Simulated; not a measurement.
# Hybrid functionals on random alloy of the diamond Si-Ge line, x = 0.5 (64 atoms), part 2 of 3

Aim: see how levels and forces of random alloy of the diamond Si-Ge line, x = 0.5 (64 atoms) change from semilocal to hybrid functionals, and at what cost.

Kohn-Sham DFT, PBE, PAW (set soft_2), plane waves.

The cell: 32 Si and 32 Ge. The host structure and its lattice constant were typed by rule, without a check against the phase diagram. Only the Γ point is sampled, in a cell whose shortest periodic width is 11 Å.

So far. Step 3 (Functional HSE06): Forces differ from the reference by 28 meV/Å r.m.s., 7.9 % of their size; the pressure by -2.1 GPa and the gap by +0.69 eV. It took 6.3 min and 23 cycles; the reference's time can't be set against it, since the two runs asked for unlike analyses.

## 4. Functional r2SCAN (500 eV)

The meta-GGA r2SCAN uses the kinetic energy density as well as the density and its gradient. Besides, the cutoff goes from 420 to 500 eV.

This step: Kohn-Sham DFT, r2SCAN, PAW (set soft_2), plane waves.

input.yaml

```yaml
crystal:
  lattice:
    - [11.229, 0.0, 0.0]
    - [0.0, 11.229, 0.0]
    - [0.0, 0.0, 11.229]
  atoms:
    [... the 64 atom lines of step 2 ...]
kpoints:
  mp_grid: { grid: [1, 1, 1] }
hamiltonian:
  xc: r2scan
scf:
  occupations: { method: fermi_dirac, width: 0.025 }
output:
  forces: true
  stress: true
  populations: true
  dos:
    method: { smearing: { sigma: 0.08 } }
    de: 0.1
    projected: { site_lists: { Ge: [Ge], Si: [Si] } }
  eigenvalues: true
```

Run with:

```bash
$ dft run input.yaml --threads 4 --pin off --max-ram 15872MiB --backend cpu --events-out ev --progress --plain --runs-dir out
```

Output:

```text
[...]
Crystal: 64 atoms, lattice volume = 1415.870 Å³
Basis set: ecut = 500 eV, 36041 PW (Γ), exchange–correlation on 360×360×360 points (64 copies of the dense FFT grid, shifted against one another)
Bands: 352, of which v1, the nominal top of the filled ones, is band 288 counted from 1 (287 counted from 0)
Symmetry: 1 space group operations
[...]
k-points: 1
[...]
SCF iter   1: F=—  HF=-158133.767002 eV  |F-HF|=—  |Δ(HF+E_count)|=         —  Δρ=6.75e-3  dr2=5.27e-1  dr2_τ=2.51e-1  ethr=1.77e-3  ⟨swp⟩=7.0  Hψ=1448  notcnv=0
[...]
SCF iter   7: F=—  HF=-158134.108924 eV  |F-HF|=—  |Δ(HF+E_count)|=   1.80e-6  Δρ=6.39e-6  dr2=5.89e-7  dr2_τ=1.14e-8  ethr=1.01e-9  ⟨swp⟩=2.0  Hψ=593  notcnv=0  defer=47
SCF iter   8: F=-158134.108924 eV  HF=-158134.108924 eV  |F-HF|=2.78e-8  |Δ(HF+E_count)|=   2.52e-7  Δρ=2.02e-6  dr2=7.75e-8  dr2_τ=7.53e-10  ethr=1.74e-11  ⟨swp⟩=13.0  Hψ=1853  notcnv=0
SCF 1 converged in 8 iterations: F = -158134.108924 eV  dr2 = 7.75e-8
[...]
SCF converged after 8 iterations
Free energy (F): -158134.108924 eV
[...]
Internal energy: -158134.108923 eV  (E = F + TS)
E sigma→0 (E₀):  -158134.108923 eV
Entropy (-TS):   -0.000001 eV (-0.000 meV/atom)
Fermi energy:    7.336191 eV
[...]
Σ components = -158134.108924   (vs F -158134.108924, Δ=0.00e0)
--- Forces (eV/Å), atoms counted from 1 ---
  atom   1  Si     0.22414544    -0.12616876     0.64307477
  atom   2  Si    -0.08333314    -0.02922184    -0.17764938
  atom   3  Ge     0.37029265     0.32791172     0.00002973
  atom   4  Si     0.24961948    -0.01089616    -0.99904646
[...]
atom  64  Si    -0.18153639     0.03852215    -0.15106604
  max |Σ_I F_I| component: 1.81e-6 eV/Å
--- Stress (GPa, compression-positive) ---
       -2.296721      -0.113925      -0.005915
       -0.113925      -2.311175       0.021440
       -0.005915       0.021440      -2.303250
  P = ⅓ Tr σ = -2.3037 GPa (-23.037 kbar)
--- Band table (eV) ---
[...]
--- Löwdin populations: 64 sites ---
  site symbol       q [e]
     0     Si      3.9650
     1     Si      3.9458
     2     Ge     14.0271
[...]
63     Si      3.9283
  spilling = 0.003285 (of n_electrons = 576.000000)
```

The job ended after 56 s (4 threads of Arm Neoverse V1, shared host; peak memory 4 GiB; 3.6 min of CPU time).

Forces differ from the reference by 33 meV/Å r.m.s., 9.3 % of their size; the pressure by -2.2 GPa and the gap by +0.25 eV. It took 56 s and 8 cycles; the reference's time can't be set against it, since the two runs asked for unlike analyses.

## 5. Functional LDA

LDA has no gradient correction and tends to overbind.

This step: Kohn-Sham DFT, LDA, PAW (set soft_2), plane waves.

input.yaml, as its differences from that of step 4:

```diff
@@ -10,3 +10,3 @@
 hamiltonian:
-  xc: r2scan
+  xc: lda
 scf:
```

Output:

```text
[...]
Crystal: 64 atoms, lattice volume = 1415.870 Å³
Basis set: ecut = 420 eV, 27633 PW (Γ)
Bands: 352, of which v1, the nominal top of the filled ones, is band 288 counted from 1 (287 counted from 0)
Symmetry: 1 space group operations
[...]
k-points: 1
[...]
SCF iter   1: F=—  HF=-154369.365335 eV  |F-HF|=—  |Δ(HF+E_count)|=         —  Δρ=3.87e-3  dr2=2.67e-1  ethr=1.77e-3  ⟨swp⟩=6.0  Hψ=1260  notcnv=0  defer=26
[...]
SCF iter   7: F=—  HF=-154369.242106 eV  |F-HF|=—  |Δ(HF+E_count)|=   4.88e-7  Δρ=8.35e-6  dr2=9.34e-7  ethr=5.62e-10  ⟨swp⟩=2.0  Hψ=594  notcnv=0  defer=47
SCF iter   8: F=-154369.242105 eV  HF=-154369.242105 eV  |F-HF|=2.59e-9  |Δ(HF+E_count)|=   7.73e-7  Δρ=1.79e-6  dr2=5.15e-8  ethr=1.74e-11  ⟨swp⟩=14.0  Hψ=1804  notcnv=0
SCF 1 converged in 8 iterations: F = -154369.242105 eV  dr2 = 5.15e-8
[...]
SCF converged after 8 iterations
Free energy (F): -154369.242105 eV
[...]
Internal energy: -154369.240342 eV  (E = F + TS)
E sigma→0 (E₀):  -154369.241224 eV
Entropy (-TS):   -0.001763 eV (-0.028 meV/atom)
Fermi energy:    7.036567 eV
[...]
Σ components = -154369.242105   (vs F -154369.242105, Δ=0.00e0)
--- Forces (eV/Å), atoms counted from 1 ---
  atom   1  Si     0.21046106    -0.12453135     0.59392662
  atom   2  Si    -0.07279834    -0.03579671    -0.15616908
  atom   3  Ge     0.33881075     0.30251676     0.00559751
  atom   4  Si     0.21757427    -0.00937818    -0.90909200
[...]
atom  64  Si    -0.16774254     0.04388003    -0.13391860
  max |Σ_I F_I| component: 4.37e-5 eV/Å
--- Stress (GPa, compression-positive) ---
       -4.176054      -0.108421      -0.008510
       -0.108421      -4.205042       0.012424
       -0.008510       0.012424      -4.185112
  P = ⅓ Tr σ = -4.1887 GPa (-41.887 kbar)
--- Band table (eV) ---
[...]
--- Löwdin populations: 64 sites ---
  site symbol       q [e]
     0     Si      3.9672
     1     Si      3.9482
     2     Ge     14.0347
[...]
63     Si      3.9312
  spilling = 0.002901 (of n_electrons = 576.000000)
```

The job ended after 19 s (4 threads; peak memory 1.5 GiB).

Forces differ from the reference by 51 meV/Å r.m.s., 14 % of their size; the pressure by -4.1 GPa and the gap by -0.14 eV.

## 6. Functional HSE06, support functions

HSE06 mixes in a quarter of exact exchange at short range, which counters self-interaction, at a higher cost. Besides, the basis becomes support functions.

This step: Kohn-Sham DFT, HSE06, PAW (set soft_2), localised support functions (medium).

input.yaml, the sections that differ from step 5:

```yaml
hamiltonian:
  xc: hse06
scf:
  occupations: { method: fermi_dirac, width: 0.025 }
  eigensolver: { kind: { support_functions: { accuracy: medium } } }
  max_iter: 150
output:
  forces: true
  stress: true
  populations: true
  dos:
    method: { smearing: { sigma: 0.08 } }
    de: 0.1
    projected: { site_lists: { Ge: [Ge], Si: [Si] } }
# crystal, kpoints: as in step 5
```

Output:

```text
Warning: scf.eigensolver.kind.support_functions: disabling space-group detection — the functions' gradient is summed over unrotated k-points, so no spatial operation reduces the k-mesh or symmetrises the density; time reversal is kept, so that k and −k are solved as one point where they differ and the mesh holds both, and exact exchange and, on two spinor components, a DFT+U term hold to it where the run has them: [...]
settings of this run that can trade accuracy for cost: scf.eigensolver.kind.support_functions [...]
[...]
Crystal: 64 atoms, lattice volume = 1415.870 Å³
Basis set: ecut = 420 eV, 27633 PW (Γ), exchange–correlation on 160×160×160 points (8 copies of the dense FFT grid, shifted against one another)
Bands: 346, of which v1, the nominal top of the filled ones, is band 288 counted from 1 (287 counted from 0)
Symmetry: 1 space group operations
k-points: 1
[...]
Frozen-core exchange: fock
the exchange is summed on every point of a grid of 54 × 54 × 54, since by a count of pairs a coarse grid of it takes 1.94 times the work, which unasked may be 1.00. A run that takes a coarse grid, as one with more room, another radius or other atoms can, [...]
SCF iter   1: F=—  HF=-157814.421187 eV  |F-HF|=—  |Δ(HF+E_count)|=         —  Δρ=4.13e-2  dr2=1.91e1  ethr=1.00e-1
[...]
SCF iter  12: F=—  HF=-157820.035732 eV  |F-HF|=—  |Δ(HF+E_count)|=   4.55e-4  Δρ=1.72e-6  dr2=6.75e-8  ethr=7.05e-11  κ⁻¹=5.3e-8(r=8)
SCF iter  13: F=-157820.035733 eV  HF=-157820.035733 eV  |F-HF|=1.69e-9  |Δ(HF+E_count)|=   1.62e-6  Δρ=7.79e-7  dr2=1.37e-8  ethr=1.17e-11
No other occupation of the levels around the gap (1.142 eV) was tried. Of the excitations found among 13 occupied and 13 unoccupied levels over 3.15 eV the one that comes closest to being self-consistent, from an occupied level near Si atom 3 (99 % of it band 287) into an unoccupied one near Ge atom 35 (100 % of it band 288), [...]
SCF 1 converged in 13 iterations: F = -157820.040890 eV  dr2 = 1.37e-8
[...]
output.dos: on the support functions the solved levels are converged up to 3.081 eV from the Fermi level, so that the curves end at 2.583 eV, below the run's highest bands: a larger scf.n_extra_bands or scf.max_iter (beside forces or a stress its default or more) can extend them
SCF converged after 13 iterations
[...]
Free energy (F): -157820.040890 eV
Frozen-core exchange: fock
[...]
Internal energy: -157820.040890 eV  (E = F + TS)
E sigma→0 (E₀):  -157820.040890 eV
Fermi energy:    7.331849 eV
[...]
Σ components = -157820.040890   (vs F -157820.040890, Δ=0.00e0)
--- Forces (eV/Å), atoms counted from 1 ---
  atom   1  Si     0.22893065    -0.12826941     0.66769645
  atom   2  Si    -0.08002877    -0.03946435    -0.19727844
  atom   3  Ge     0.38275548     0.34584342    -0.00756670
  atom   4  Si     0.26855642    -0.00550758    -1.04768882
[...]
atom  64  Si    -0.18417442     0.05184413    -0.15370503
  max |Σ_I F_I| component: 9.99e-4 eV/Å
--- Stress (GPa, compression-positive) ---
       -2.111741      -0.122137      -0.006264
       -0.122137      -2.120611       0.026282
       -0.006263       0.026282      -2.118606
  P = ⅓ Tr σ = -2.1170 GPa (-21.170 kbar)
--- Band table (eV) ---
[...]
guard bands above this table: 24 of the run's 346 bands (output.publish_guard_bands: true publishes all)
--- Löwdin populations: 64 sites ---
  site symbol       q [e]
     0     Si      3.9636
     1     Si      3.9524
     2     Ge     14.0139
[...]
63     Si      3.9415
  spilling = 0.003239 (of n_electrons = 576.000000)
[...]
```

It took 19 min on 4 threads; peak memory 11 GiB; 75 min of CPU time.

The program notes that the band table was not solved further than the SCF left it and it switched symmetry off.

Keys that differ from the reference: hamiltonian.xc = "hse06", support_functions.accuracy = "medium" and scf.max_iter = 150.

Forces differ from the reference by 28 meV/Å r.m.s., 7.9 % of their size; the pressure by -2.0 GPa and the gap by +0.69 eV. It took 19 min and 13 cycles; the reference's time can't be set against it, since the two runs asked for unlike analyses. The two runs also began from different starting densities, which bears on cycles and time. Against plane waves with the same functional the forces differ by 0.30 meV/Å r.m.s.

## 7. Functional PBE0

PBE0 mixes in a quarter of exact exchange at all ranges.

This step: Kohn-Sham DFT, PBE0, PAW (set soft_2), plane waves.

input.yaml, the sections that differ from step 6:

```yaml
hamiltonian:
  xc: pbe0
scf:
  occupations: { method: fermi_dirac, width: 0.025 }
output:
  forces: true
  stress: true
  populations: true
  dos:
    method: { smearing: { sigma: 0.08 } }
    de: 0.1
    projected: { site_lists: { Ge: [Ge], Si: [Si] } }
  eigenvalues: true
# crystal, kpoints: as in step 6
```

Output:

```text
[...]
Crystal: 64 atoms, lattice volume = 1415.870 Å³
Basis set: ecut = 420 eV, 27633 PW (Γ), exchange–correlation on 160×160×160 points (8 copies of the dense FFT grid, shifted against one another)
Bands: 352, of which v1, the nominal top of the filled ones, is band 288 counted from 1 (287 counted from 0)
Symmetry: 1 space group operations
[...]
k-points: 1
[...]
SCF iter   1: F=—  HF=-157775.713948 eV  |F-HF|=—  |Δ(HF+E_count)|=         —  Δρ=1.80e-3  dr2=5.55e-2  ethr=1.77e-3  ⟨swp⟩=18.0  Hψ=1505  notcnv=0
[...]
SCF iter   6: F=-157775.716085 eV  HF=-157775.716085 eV  |F-HF|=5.26e-7  |Δ(HF+E_count)|=   1.45e-6  Δρ=1.05e-5  dr2=1.85e-6  ethr=4.16e-9  ⟨swp⟩=5.0  Hψ=801  notcnv=0  defer=18
SCF 1 stopped early in 6 iterations: F = -157775.716085 eV  dr2 = 1.85e-6
[...]
Frozen-core exchange: fock
SCF iter   1: F=—  HF=-157825.523759 eV  |F-HF|=—  |Δ(HF+E_count)|=         —  Δρ=8.51e-3  dr2=3.95e-1  ethr=3.20e-9  ⟨swp⟩=20.0  Hψ=2680  notcnv=7
[...]
SCF iter   7: F=—  HF=-157825.513739 eV  |F-HF|=—  |Δ(HF+E_count)|=   9.55e-3  Δρ=2.00e-4  dr2=1.00e-3  ethr=3.20e-9  ⟨swp⟩=8.0  Hψ=1531  notcnv=0
SCF iter   8: F=-157825.513469 eV  HF=-157825.513477 eV  |F-HF|=7.30e-6  |Δ(HF+E_count)|=   2.62e-4  Δρ=2.42e-5  dr2=5.04e-5  ethr=3.20e-9  ⟨swp⟩=5.0  Hψ=1096  notcnv=0
SCF 2 stopped early in 8 iterations: F = -157825.513469 eV  dr2 = 5.04e-5
[...]
hybrid outer 1: dexx = +3.288e-1 eV, tail = 8.08e-4 eV
Frozen-core exchange: fock
SCF iter   1: F=—  HF=-157825.518947 eV  |F-HF|=—  |Δ(HF+E_count)|=         —  Δρ=6.31e-5  dr2=4.34e-5  ethr=7.02e-7  ⟨swp⟩=13.0  Hψ=972  notcnv=0
[...]
SCF iter   8: F=—  HF=-157825.518996 eV  |F-HF|=—  |Δ(HF+E_count)|=   1.05e-8  Δρ=3.33e-7  dr2=1.30e-8  ethr=1.76e-12 (applied; sched 1.58e-12)  ⟨swp⟩=6.0  Hψ=861  notcnv=0  defer=18
SCF iter   9: F=-157825.518996 eV  HF=-157825.518996 eV  |F-HF|=2.10e-9  |Δ(HF+E_count)|=   2.47e-9  Δρ=1.72e-7  dr2=2.33e-9  ethr=1.76e-12 (applied; sched 1.58e-12)  ⟨swp⟩=4.0  Hψ=731  notcnv=0  defer=18
SCF 3 converged in 9 iterations: F = -157825.518996 eV  dr2 = 2.33e-9
[...]
Frozen-core exchange: fock
SCF iter   1: F=—  HF=-157825.518997 eV  |F-HF|=—  |Δ(HF+E_count)|=         —  Δρ=8.65e-7  dr2=9.64e-9  ethr=2.00e-10  ⟨swp⟩=20.0  Hψ=1085  notcnv=3
[...]
SCF iter   2: F=-157825.518997 eV  HF=-157825.518997 eV  |F-HF|=5.97e-9  |Δ(HF+E_count)|=   6.37e-9  Δρ=3.94e-7  dr2=7.18e-9  ethr=1.76e-12 (applied; sched 1.53e-12)  ⟨swp⟩=5.0  Hψ=1013  notcnv=0  defer=18
SCF 4 converged in 2 iterations: F = -157825.518997 eV  dr2 = 7.18e-9
[...]
Free energy (F): -157825.518997 eV
Frozen-core exchange: fock
[...]
Internal energy: -157825.518997 eV  (E = F + TS)
E sigma→0 (E₀):  -157825.518997 eV
Fermi energy:    7.323763 eV
[...]
Σ components = -157825.518997   (vs F -157825.518997, Δ=2.91e-11)
--- Forces (eV/Å), atoms counted from 1 ---
  atom   1  Si     0.22984803    -0.12864354     0.67173202
  atom   2  Si    -0.08338239    -0.03681468    -0.19659620
  atom   3  Ge     0.37981684     0.34795614    -0.00729699
  atom   4  Si     0.26838486    -0.00793211    -1.05166583
[...]
atom  64  Si    -0.18559975     0.04657104    -0.15477228
  max |Σ_I F_I| component: 8.53e-5 eV/Å
--- Stress (GPa, compression-positive) ---
       -2.330575      -0.122508      -0.005957
       -0.122508      -2.337505       0.026711
       -0.005957       0.026712      -2.336518
  P = ⅓ Tr σ = -2.3349 GPa (-23.349 kbar)
--- Band table (eV) ---
[...]
--- Löwdin populations: 64 sites ---
  site symbol       q [e]
     0     Si      3.9639
     1     Si      3.9526
     2     Ge     14.0137
[...]
63     Si      3.9415
  spilling = 0.003236 (of n_electrons = 576.000000)
```

Wall time 6.5 min (4 threads); peak memory 4 GiB; 25 min of CPU time.

Forces differ from the reference by 30 meV/Å r.m.s., 8.5 % of their size; the pressure by -2.3 GPa and the gap by +1.4 eV. It took 6.5 min and 25 cycles; the reference's time can't be set against it, since the two runs asked for unlike analyses.

## 8. Functional PBEsol

PBEsol restores the gradient expansion of exchange for slowly varying densities and usually gives shorter bonds in solids than PBE.

This step: Kohn-Sham DFT, PBEsol, PAW (set soft_2), plane waves.

input.yaml, as its differences from that of step 7:

```diff
@@ -10,3 +10,3 @@
 hamiltonian:
-  xc: pbe0
+  xc: pbesol
 scf:
```

Output:

```text
[...]
Crystal: 64 atoms, lattice volume = 1415.870 Å³
Basis set: ecut = 420 eV, 27633 PW (Γ), exchange–correlation on 160×160×160 points (8 copies of the dense FFT grid, shifted against one another)
Bands: 352, of which v1, the nominal top of the filled ones, is band 288 counted from 1 (287 counted from 0)
Symmetry: 1 space group operations
[...]
k-points: 1
[...]
SCF iter   1: F=—  HF=-155989.776881 eV  |F-HF|=—  |Δ(HF+E_count)|=         —  Δρ=1.53e-3  dr2=6.49e-2  ethr=1.77e-3  ⟨swp⟩=6.0  Hψ=1259  notcnv=0  defer=26
[...]
SCF iter   7: F=—  HF=-155989.737123 eV  |F-HF|=—  |Δ(HF+E_count)|=   3.01e-7  Δρ=5.33e-6  dr2=5.46e-7  ethr=6.68e-10  ⟨swp⟩=2.0  Hψ=593  notcnv=0  defer=32
SCF iter   8: F=-155989.737123 eV  HF=-155989.737123 eV  |F-HF|=1.75e-9  |Δ(HF+E_count)|=   1.54e-7  Δρ=1.64e-6  dr2=6.06e-8  ethr=1.74e-11  ⟨swp⟩=16.0  Hψ=1573  notcnv=0
SCF 1 converged in 8 iterations: F = -155989.737123 eV  dr2 = 6.06e-8
[...]
SCF converged after 8 iterations
Free energy (F): -155989.737123 eV
[...]
Internal energy: -155989.736467 eV  (E = F + TS)
E sigma→0 (E₀):  -155989.736795 eV
Entropy (-TS):   -0.000655 eV (-0.010 meV/atom)
Fermi energy:    7.220377 eV
[...]
Σ components = -155989.737123   (vs F -155989.737123, Δ=0.00e0)
--- Forces (eV/Å), atoms counted from 1 ---
  atom   1  Si     0.21186479    -0.12442926     0.61262579
  atom   2  Si    -0.06077875    -0.05326413    -0.17422440
  atom   3  Ge     0.36800834     0.31392520    -0.00697465
  atom   4  Si     0.23663765    -0.00060016    -0.95247471
[...]
atom  64  Si    -0.16656617     0.06736525    -0.13572213
  max |Σ_I F_I| component: 5.80e-6 eV/Å
--- Stress (GPa, compression-positive) ---
       -2.428395      -0.120020      -0.007895
       -0.120020      -2.455379       0.018223
       -0.007895       0.018223      -2.438399
  P = ⅓ Tr σ = -2.4407 GPa (-24.407 kbar)
--- Band table (eV) ---
[...]
--- Löwdin populations: 64 sites ---
  site symbol       q [e]
     0     Si      3.9680
     1     Si      3.9513
     2     Ge     14.0278
[...]
63     Si      3.9370
  spilling = 0.002896 (of n_electrons = 576.000000)
```

Run time: 19 s. Hardware: 4 threads; peak memory 1.7 GiB.

Forces differ from the reference by 32 meV/Å r.m.s., 9.0 % of their size; the pressure by -2.4 GPa and the gap by -0.085 eV.

(Part 2 of 3 ends here.)

[Logs are printed without paths, hosts, clocks, repeated set-up lines and the standing remarks that a program may print on its own settings, such as how far it seeks lower states.]

[Hosts, paths, dates, database ids (printed as entryN), source tags and the programs' standing remarks are cut or masked in the printed files.]
